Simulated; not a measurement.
# Bi2Se3 quintuple layer bilayer (AA) in a perpendicular field, part 2 of 4

Aim: how the Bi2Se3 quintuple layer bilayer (AA) screens a field along its normal, and what the field does to its bands. A positive field points along +c.

Plane-wave DFT, PBE-D3(BJ), built-in PAW (the session's first sound run).

So far. Step 2 (Relaxing the slab): The lattice constant a goes from 4.190 to 4.126 Å.

## 3. Atoms held, field 0, start network

A sawtooth potential applies the field, turning back in the middle of the vacuum. With the dipole correction the typed value is the field outside the slab. The induced dipole is small, so the SCF threshold is tight.

The cell differs from the one that the last finished run ended in (c 66.000 → 34.877 Å).

The input, input.yaml:

```yaml
crystal:
  lattice:
    - [4.125934122, 0.0, 0.0]
    - [-2.062967061, 3.573163764, 0.0]
    - [0.0, 0.0, 34.8774805162]
  atoms:
    - { symbol: Se, position: [0.3333333333, 0.6666666667, 0.2580461624] }
    - { symbol: Bi, position: [0.6666666667, 0.3333333333, 0.3033077881] }
    - { symbol: Se, position: [0.0, 0.0, 0.3588184191] }
    - { symbol: Bi, position: [0.3333333333, 0.6666666667, 0.4141651297] }
    - { symbol: Se, position: [0.6666666667, 0.3333333333, 0.4594308503] }
    - { symbol: Se, position: [0.3333333333, 0.6666666667, 0.5405691497] }
    - { symbol: Bi, position: [0.6666666667, 0.3333333333, 0.5858348703] }
    - { symbol: Se, position: [0.0, 0.0, 0.6411815809] }
    - { symbol: Bi, position: [0.3333333333, 0.6666666667, 0.6966922119] }
    - { symbol: Se, position: [0.6666666667, 0.3333333333, 0.7419538376] }
kpoints:
  mp_grid: { grid: [12, 12, 1] }
  band_path:
    path: [[0, 0, 0], [0.5, 0, 0], [0.33333333, 0.33333333, 0], [0, 0, 0]]
    npoints: 16
hamiltonian:
  xc: pbe
  dispersion: d3bj
scf:
  occupations: { method: fermi_dirac, width: 0.05 }
  convergence: { dr2_threshold: 1.0e-10 }
efield:
  axis: 3
  dipole_correction: true
  ramp_position: 0.97
  ramp_width: 0.06
  amplitude: 0
output:
  dos: { projected: true, e_range: [-6, 5] }
  bader: true
  write_potential: true
  write_density: true
  volumetric_format: npy
  elf: true
```

The run is started by

```console
$ dft run input.yaml --threads 4 --pin off --max-ram 12288MiB --backend cpu --events-out ev --progress --plain --runs-dir out
```

Numbers of over 12 decimals in the logs are rounded to 6 here.

What it wrote:

```text
[...]
Crystal: 10 atoms, lattice volume = 514.186 Å³
Basis set: ecut = 420 eV, 9921 PW (Γ)
Bands: 94, of which v1, the nominal top of the filled ones, is band 78 counted from 1 (77 counted from 0)
Symmetry: 6 space group operations
k-points: 19 of 144 (time reversal used)
[...]
SCF iter   1: F=—  HF=-82408.013300 eV  |F-HF|=—  |Δ(HF+E_count)|=         —  Δρ=9.94e-4  dr2=1.32e-2  ethr=1.77e-3  p=0.000 e·Å  D=2.96e-14 V/Å  ΔV_dip=-0.00 eV  dr2_dipole=5.79e-8  V_vac-E_F(+/−)=5.36/5.36 eV  ⟨swp⟩=8.2  Hψ=7616  notcnv=0  defer=23
efield: sawtooth ramp at fractional position 0.9700 (set: `efield.ramp_position`, or a place that a band, a saddle search or an elastic batch's reference lends), width 0.0600; the density the first Hamiltonian is built on has a dipole p = 0.000 e·Å; the dipole correction subtracts the counter field D = 2.96e-14 V/Å, which shifts the + side's vacuum level by -0.00 eV against the − side's; the planar-averaged density in the ramp window peaks in size at 2.2e-6 e/Å³
[...]
SCF iter   2: F=—  HF=-82408.014133 eV  |F-HF|=—  |Δ(HF+E_count)|=   8.32e-4  Δρ=6.15e-4  dr2=2.56e-2  ethr=8.45e-6  p=-0.000 e·Å  D=-3.77e-5 V/Å  ΔV_dip=0.00 eV  dr2_dipole=7.46e-7  V_vac-E_F(+/−)=5.38/5.38 eV  ⟨swp⟩=3.0  Hψ=3136  notcnv=0  defer=96
[...]
SCF iter  16: F=-82408.013420 eV  HF=-82408.013420 eV  |F-HF|=2.47e-10  |Δ(HF+E_count)|=  2.91e-11  Δρ=2.57e-8  dr2=2.97e-11  ethr=1.00e-12  p=-0.000 e·Å  D=-4.84e-8 V/Å  ΔV_dip=0.00 eV  dr2_dipole=1.40e-12  V_vac-E_F(+/−)=5.30/5.30 eV  ⟨swp⟩=1.0  Hψ=3480  notcnv=0
SCF 1 converged in 16 iterations: F = -82408.013420 eV  dr2 = 2.97e-11
[...]
NSCF: frozen V_eff on 49 k-points
efield: sawtooth ramp at fractional position 0.9700 (kept from the solve that this one continues, or follows in the run), width 0.0600; the density the first Hamiltonian is built on has a dipole p = -0.000 e·Å; the dipole correction subtracts the counter field D = -4.84e-8 V/Å, which shifts the + side's vacuum level by +0.00 eV against the − side's; the planar-averaged density in the ramp window peaks in size at 1.5e-6 e/Å³
WARN: The output density's exchange-correlation potential varies sharply where the density is thin. Do not read a vacuum level from v_tot or v_xc, or from such a field of the output density. On a cell that repeats whose density bears no net charge and no dipole along the vacuum's axis use v_es (v_loc + v_h of the components); under efield.dipole_correction with no amplitude use v_es + v_field, which holds any externa [...]
SCF converged after 16 iterations
Free energy (F): -82408.013420 eV
[...]
Internal energy: -82408.013381 eV  (E = F + TS)
E sigma→0 (E₀):  -82408.013400 eV
Entropy (-TS):   -0.000039 eV (-0.004 meV/atom)
Fermi energy:    2.656929 eV
Dipole field:    D = 0.000001 V/Å  (p = 0.000003 e·Å, saw-weighted, corrected)
Work function:   Φ+ = 5.3049 eV   Φ− = 5.3050 eV
Levels:          The Fermi level and band energies are counted from a zero that moves with the ramp; work functions are not
[...]
--- Band table (eV; the first three rows and the last of 19) ---
  k-point 0: bands = [... 74 lower, 1.4013, 1.4321, 1.5333, 2.2936, 2.9407, 3.1399, 4.1928, 4.1928, ... 12 higher]
  k-point 1: bands = [... 74 lower, 1.4531, 1.8046, 1.9331, 2.2637, 3.3684, 3.4582, 3.9226, 4.0749, ... 12 higher]
  k-point 2: bands = [... 74 lower, 1.5917, 1.7431, 1.8866, 2.1201, 3.6142, 3.7911, 4.4158, 4.5241, ... 12 higher]
  k-point 18: bands = [... 74 lower, 1.4081, 1.4081, 1.8393, 1.8393, 4.0946, 4.5249, 4.9809, 4.9809, ... 12 higher]
--- Bader charges: 10 sites ---
  site symbol  charge [e]  shift [e]
     0     Se     -0.6170     0.0000
     1     Bi      1.0378     0.0000
     2     Se     -0.8411     0.0000
     3     Bi      1.0302     0.0000
     4     Se     -0.6099     0.0000
     5     Se     -0.6099     0.0000
     6     Bi      1.0302     0.0000
     7     Se     -0.8411     0.0000
     8     Bi      1.0378     0.0000
     9     Se     -0.6170     0.0000
  estimated error of the sums over rays = 5.1e-4 e
```

The job ended after 1.9 min (4 threads of Arm Neoverse V1, shared host; peak memory 2.4 GiB).

This step gave:

- dipole along the normal: 2.68e-6 e·Å
- gap along the path: 0.6159 eV
- smallest direct gap along the path: 0.6471 eV
- ionisation energy, upper face: 5.637 eV
- electron affinity, upper face: 5.021 eV
- gap, the smaller of path and mesh: 0.6159 eV

Running mean over a fixed 2.8 Å (it still follows the layers) of the planar mean; the ramp of the sawtooth is left out. The electron's electrostatic potential energy less the Fermi level by z:

z (Å), electron's electrostatic potential energy less the Fermi level (eV) and a bar from the least value:
```
        4       5.30 ##############################
        5       5.30 ##############################
        6       5.27 ##############################
        7       4.60 ############################
        8       2.14 ######################
        9      -2.03 ###########
       10      -6.22 
       11      -5.96 #
       12      -3.43 #######
       13      -3.33 ########
       14      -5.95 #
       15      -6.24 
       16      -2.24 ##########
       17       1.08 ###################
       18       0.94 ###################
       19      -2.98 #########
       20      -6.27 
       21      -5.83 #
       22      -2.85 #########
       23      -3.94 ######
       24      -6.05 #
       25      -6.11 
       26      -1.31 #############
       27       2.49 #######################
       28       4.80 #############################
       29       5.28 ##############################
       30       5.30 ##############################
       31       5.30 ##############################
```

The density of states has structure finer than the step of the table below, so its rows give means over 0.25 eV, whole bins alone (the curve runs from -6 to 2.27 eV). Peaks (eV: height): -2.610: 13.9, -1.920: 19.6, -1.700: 17.1, -1.640: 17.0, -1.400: 16.4, -0.930: 14.4, 1.860: 12.4.

Density of states against energy, zero at the Fermi level of the run, which the smearing sets inside the gap; means over each step:

```
energy (eV)  density of states (states/eV a cell)
      -5.75                                     0
      -5.50                               0.00834
      -5.25                                  2.53
      -5.00                                  4.74
      -4.75                                  2.73
      -4.50                                  4.36
      -4.25                                  4.59
      -4.00                                  7.49
      -3.75                                  9.14
      -3.50                                  8.45
      -3.25                                  8.72
      -3.00                                  8.48
      -2.75                                  11.1
      -2.50                                  8.84
      -2.25                                  6.72
      -2.00                                  8.06
      -1.75                                  9.81
      -1.50                                  9.82
      -1.25                                  10.4
      -1.00                                  8.07
      -0.75                                  8.62
      -0.50                                  1.96
      -0.25                                0.0778
       0.00                                     0
       0.25                               0.00783
       0.50                                 0.132
       0.75                                 0.463
       1.00                                  2.43
       1.25                                  5.19
       1.50                                  7.44
       1.75                                  7.53
       2.00                                  9.13
```

Projected DOS per atom over height of the atomic layer and energy from the Fermi level. Layers: Se Bi Se Bi Se Se Bi Se Bi Se from below.

Values in states/eV, 22 rows by 10 columns, each cell a mean:
```
0.72 1.27 0.10 1.22 0.68 0.68 1.22 0.10 1.27 0.72
0.65 1.23 0.14 1.24 0.63 0.63 1.24 0.14 1.23 0.65
0.44 0.86 0.16 0.89 0.42 0.42 0.89 0.16 0.86 0.44
0.14 0.28 0.07 0.33 0.13 0.13 0.33 0.07 0.28 0.14
0.01 0.04 0.01 0.04 0.01 0.01 0.04 0.01 0.04 0.01
0.00 0.00 0.00 0.00 0.00 0.00 0.00 0.00 0.00 0.00
0.00 0.00 0.00 0.00 0.01 0.01 0.00 0.00 0.00 0.00
0.46 0.10 0.46 0.16 0.69 0.69 0.16 0.46 0.10 0.46
1.32 0.30 1.21 0.28 1.16 1.16 0.28 1.21 0.30 1.32
1.51 0.19 2.15 0.21 1.50 1.50 0.21 2.15 0.19 1.51
1.30 0.16 1.39 0.22 1.06 1.06 0.22 1.39 0.16 1.30
1.19 0.35 0.78 0.35 1.00 1.00 0.35 0.78 0.35 1.19
1.24 0.58 0.60 0.57 1.04 1.04 0.57 0.60 0.58 1.24
1.33 0.81 0.77 0.77 1.37 1.37 0.77 0.77 0.81 1.33
0.98 0.75 0.88 0.69 1.00 1.00 0.69 0.88 0.75 0.98
0.85 0.80 0.97 0.76 0.94 0.94 0.76 0.97 0.80 0.85
0.73 0.79 0.92 0.75 0.87 0.87 0.75 0.92 0.79 0.73
0.26 0.42 0.66 0.44 0.33 0.33 0.44 0.66 0.42 0.26
0.18 0.32 0.51 0.36 0.24 0.24 0.36 0.51 0.32 0.18
0.23 0.44 0.64 0.47 0.28 0.28 0.47 0.64 0.44 0.23
0.03 0.06 0.09 0.07 0.04 0.04 0.07 0.09 0.06 0.03
0.00 0.00 0.00 0.00 0.00 0.00 0.00 0.00 0.00 0.00
```
Columns: height of the atomic layer (Å) from 9 to 25.9 (not evenly spaced); rows upwards: energy from the Fermi level (eV) from -5.96 to 2.23.

Electronic bands along the path, in eV, zero at the Fermi level of the run, which the smearing sets inside the gap:

```
  point  band 75  band 76  band 77  band 78  band 79  band 80  band 81  band 82
      Γ    -1.26    -1.22    -1.12    -0.36     0.28     0.48     1.54     1.54
halfway    -1.35    -1.24    -0.72    -0.62     0.94     1.24     2.02     2.03
      M    -1.50    -1.39    -1.38    -1.01     0.95     1.16     2.06     2.23
halfway    -1.52    -1.24    -0.93    -0.79     1.60     1.63     1.88     1.96
      K    -1.25    -1.25    -0.82    -0.82     1.44     1.87     2.32     2.32
halfway    -1.07    -0.93    -0.82    -0.69     1.44     1.67     1.73     1.92
      Γ    -1.26    -1.22    -1.12    -0.36     0.28     0.48     1.54     1.54
```

Valence density in the ca plane at fractional y = 0.333, with atoms of Bi and Se within 0.2 Å of it. It is the smooth field of the valence electrons, not physical close to the nuclei.

Ten steps, logarithmic in the rise over the least value, from '0' (0 e/Å³) to '9' (34 e/Å³), each cell a mean:
```
00000000000000000000001111100000000001111100
00000000000000000000012344210000000011343210
00000000000000000000013566420000000012687310
00000000000000000000013566520000000013798410
00000000000000000000013565420000000012576310
00000000000000000000001343210000000011232100
00000000000000000000001111100000000001111000
00000000000000000000110000000110000100000000
00000000000000000001110000001111111110000000
00000000000000000001110000001111111110000000
00000000000000000000010000000110000100000000
```
Columns run along c (16.0 Å, from fractional 0.05 to 0.51 of the cell), rows up along a (4.1 Å). Atoms in or near the plane, at fractional coordinates: Bi at (0.30, 0.67), Se at (0.46, 0.67).

ELF in the ca plane at fractional y = 0.333, with atoms of Bi and Se within 0.2 Å of it. It is the smooth field of the valence electrons, not physical close to the nuclei.

Ten even steps from '0' (0.00) to '9' (0.83), each cell a mean:
```
00000000000000001234443344322443112246888841
00000000000000000011234445542111001368999983
00000000000000000000134312453100001478647996
00000000000000000000134221453100001578425997
00000000000000000000134322553100001478757995
00000000000000000012234445532221001368999972
00000000000000001345543344323453212246788740
00000000000000013577765322236775323333444200
00000000000000024688876311147886433432110001
00000000000000024688876311147886333432211000
00000000000000013567764322235775323333455310
```
Columns run along c (16.0 Å, from fractional 0.05 to 0.51 of the cell), rows up along a (4.1 Å). Atoms in or near the plane, at fractional coordinates: Bi at (0.30, 0.67), Se at (0.46, 0.67).

Electrostatic potential energy in the ca plane at fractional y = 0.333, with atoms of Bi and Se within 0.2 Å of it. With pseudopotentials it is smooth inside the atoms' cores, unlike the true potential.

Ten even steps from '0' (-34 eV) to '9' (8 eV), each cell a mean:
```
99999999999999999999988656789999998888878899
99999999999999999999985200378999999986444689
99999999999999999999872000058999999984565479
99999999999999999999861000048999999974676479
99999999999999999999873000158999999984465489
99999999999999999999986311478999999987545799
99999999999999999999988766789999988888888999
99999999999999999999888888899989888788999999
99999999999999999998889999999888887778999999
99999999999999999998889999999888887778999999
99999999999999999999988888899999888888999999
```
Columns run along c (16.0 Å, from fractional 0.05 to 0.51 of the cell; values clipped at the 3rd and 97th percentile), rows up along a (4.1 Å). Atoms in or near the plane, at fractional coordinates: Bi at (0.30, 0.67), Se at (0.46, 0.67).

The gap is 0.62 eV, with the valence edge 5.64 eV and the conduction edge 5.02 eV under the upper vacuum level. Spin-orbit coupling, left out in this run, matters for the bands of elements this heavy.

## 4. Atoms held, field 0.1 V/Å

Changes to input.yaml since step 3:

```diff
@@ -30,8 +30,6 @@
   dipole_correction: true
-  ramp_position: 0.97
-  ramp_width: 0.06
-  amplitude: 0
+  ramp_position: 0.9685
+  ramp_width: 0.0631
+  amplitude: 0.1
 output:
-  dos: { projected: true, e_range: [-6, 5] }
-  bader: true
   write_potential: true
@@ -39,2 +37 @@
   volumetric_format: npy
-  elf: true
```

What it wrote:

```text
[...]
Crystal: 10 atoms, lattice volume = 514.186 Å³
Basis set: ecut = 420 eV, 9921 PW (Γ)
Bands: 94, of which v1, the nominal top of the filled ones, is band 78 counted from 1 (77 counted from 0)
Symmetry: 6 space group operations
k-points: 19 of 144 (time reversal used)
[...]
k-point 0: bands = [... 74 lower, 1.4196, 1.4196, 1.5556, 2.2932, 2.9347, 3.1457, 4.1545, 4.1545, ... 12 higher]
  k-point 1: bands = [... 74 lower, 1.4573, 1.7941, 1.9441, 2.2648, 3.3531, 3.4725, 3.9128, 4.0841, ... 12 higher]
  k-point 2: bands = [... 74 lower, 1.5817, 1.7507, 1.8825, 2.1256, 3.6052, 3.7988, 4.4076, 4.5006, ... 12 higher]
  k-point 18: bands = [... 74 lower, 1.3989, 1.4094, 1.8406, 1.8447, 4.0903, 4.5282, 4.9740, 4.9754, ... 12 higher]
[key lines of the parts left out:]
SCF converged after 20 iterations
Free energy (F): -82408.020745 eV
Fermi energy:    2.654875 eV
Dipole field:    D = 0.051558 V/Å  (p = 0.146506 e·Å, saw-weighted, corrected)
```

Wall time 1.7 min (4 threads); peak memory 2.1 GiB.

The dipole is 0.147 e·Å, and the gap 0.610 eV.

## 5. Atoms held, field -0.1 V/Å

Changes to input.yaml since step 4:

```diff
@@ -32,3 +32,3 @@
   ramp_width: 0.0631
-  amplitude: 0.1
+  amplitude: -0.1
 output:
```

What it wrote:

```text
[...]
Crystal: 10 atoms, lattice volume = 514.186 Å³
Basis set: ecut = 420 eV, 9921 PW (Γ)
Bands: 94, of which v1, the nominal top of the filled ones, is band 78 counted from 1 (77 counted from 0)
Symmetry: 6 space group operations
k-points: 19 of 144 (time reversal used)
[...]
k-point 0: bands = [... 74 lower, 1.4197, 1.4197, 1.5558, 2.2933, 2.9349, 3.1459, 4.1547, 4.1547, ... 12 higher]
  k-point 1: bands = [... 74 lower, 1.4574, 1.7943, 1.9443, 2.2649, 3.3532, 3.4726, 3.9129, 4.0842, ... 12 higher]
  k-point 2: bands = [... 74 lower, 1.5819, 1.7509, 1.8827, 2.1258, 3.6054, 3.7990, 4.4077, 4.5007, ... 12 higher]
  k-point 18: bands = [... 74 lower, 1.3991, 1.4095, 1.8407, 1.8449, 4.0905, 4.5284, 4.9742, 4.9755, ... 12 higher]
[key lines of the parts left out:]
SCF converged after 20 iterations
Free energy (F): -82408.020745 eV
Fermi energy:    2.655044 eV
Dipole field:    D = -0.051558 V/Å  (p = -0.146506 e·Å, saw-weighted, corrected)
```

The job ended after 1.7 min (4 threads; peak memory 2.1 GiB).

The dipole is -0.147 e·Å, and the gap 0.610 eV.

## 6. Single point, field 0.5 V/Å

Changes to input.yaml since step 5:

```diff
@@ -30,5 +30,5 @@
   dipole_correction: true
-  ramp_position: 0.9685
-  ramp_width: 0.0631
-  amplitude: -0.1
+  ramp_position: 0.9216
+  ramp_width: 0.1567
+  amplitude: 0.5
 output:
```

What it wrote:

```text
[...]
Crystal: 10 atoms, lattice volume = 514.186 Å³
Basis set: ecut = 420 eV, 9921 PW (Γ)
Bands: 94, of which v1, the nominal top of the filled ones, is band 78 counted from 1 (77 counted from 0)
Symmetry: 6 space group operations
k-points: 19 of 144 (time reversal used)
[...]
k-point 0: bands = [... 74 lower, 1.5657, 1.5657, 1.7421, 2.2847, 2.8454, 3.2380, 3.9864, 3.9864, ... 12 higher]
  k-point 1: bands = [... 74 lower, 1.6003, 1.6888, 2.0694, 2.2930, 3.2051, 3.5974, 3.7889, 4.0988, ... 12 higher]
  k-point 2: bands = [... 74 lower, 1.6119, 1.7672, 1.8928, 2.2199, 3.4776, 3.9005, 4.2875, 4.3374, ... 12 higher]
  k-point 18: bands = [... 74 lower, 1.3047, 1.3476, 1.9037, 1.9153, 4.0060, 4.5926, 4.8576, 4.8761, ... 12 higher]
[key lines of the parts left out:]
SCF converged after 20 iterations
Free energy (F): -82408.196648 eV
Fermi energy:    2.635764 eV
Dipole field:    D = 0.258076 V/Å  (p = 0.733342 e·Å, saw-weighted, corrected)
```

It took 1.7 min on 4 threads; peak memory 2.1 GiB; 6.8 min of CPU time.

The dipole is 0.733 e·Å, and the gap 0.511 eV.

## 7. Atoms held, field -0.3 V/Å

Changes to input.yaml since step 6:

```diff
@@ -30,6 +30,8 @@
   dipole_correction: true
-  ramp_position: 0.9216
-  ramp_width: 0.1567
-  amplitude: 0.5
+  ramp_position: 0.9664
+  ramp_width: 0.0672
+  amplitude: -0.3
 output:
+  dos: { projected: true, e_range: [-6, 5] }
+  bader: true
   write_potential: true
@@ -37 +39,2 @@
   volumetric_format: npy
+  elf: true
```

What it wrote:

```text
[...]
Crystal: 10 atoms, lattice volume = 514.186 Å³
Basis set: ecut = 420 eV, 9921 PW (Γ)
Bands: 94, of which v1, the nominal top of the filled ones, is band 78 counted from 1 (77 counted from 0)
Symmetry: 6 space group operations
k-points: 19 of 144 (time reversal used)
[...]
--- Bader charges: 10 sites ---
  site symbol  charge [e]  shift [e]
     0     Se     -0.5939     0.0000
     1     Bi      1.0343     0.0000
     2     Se     -0.8409     0.0000
     3     Bi      1.0339     0.0000
     4     Se     -0.6216     0.0000
     5     Se     -0.5977     0.0000
     6     Bi      1.0258     0.0000
     7     Se     -0.8410     0.0000
     8     Bi      1.0408     0.0000
     9     Se     -0.6399     0.0000
  estimated error of the sums over rays = 5.4e-4 e
[key lines of the parts left out:]
SCF converged after 19 iterations
Free energy (F): -82408.079358 eV
Fermi energy:    2.643981 eV
Dipole field:    D = -0.154731 V/Å  (p = -0.439678 e·Å, saw-weighted, corrected)
```

Wall time 2 min (4 threads); peak memory 2.4 GiB; 7.9 min of CPU time.

The dipole is -0.440 e·Å, and the gap 0.572 eV.

[end of part 2 of 4]

[Logs are printed without paths, hosts, clocks, repeated set-up lines and the standing remarks that a program may print on its own settings, such as how far it seeks lower states.]

[Hosts, paths, dates, database ids (printed as entryN), source tags and the programs' standing remarks are cut or masked in the printed files.]

[Maps of the electrostatic potential energy from the program leave out the sawtooth potential of an applied field or a dipole correction, so their vacuum need not be flat; planar profiles and work functions include it.]

[The density of states shown here was stored with 400 of the rows of the run's finer table, so its peaks can read low, often by over a quarter, or be missed, and its means over a window can be off by a tenth or more.]
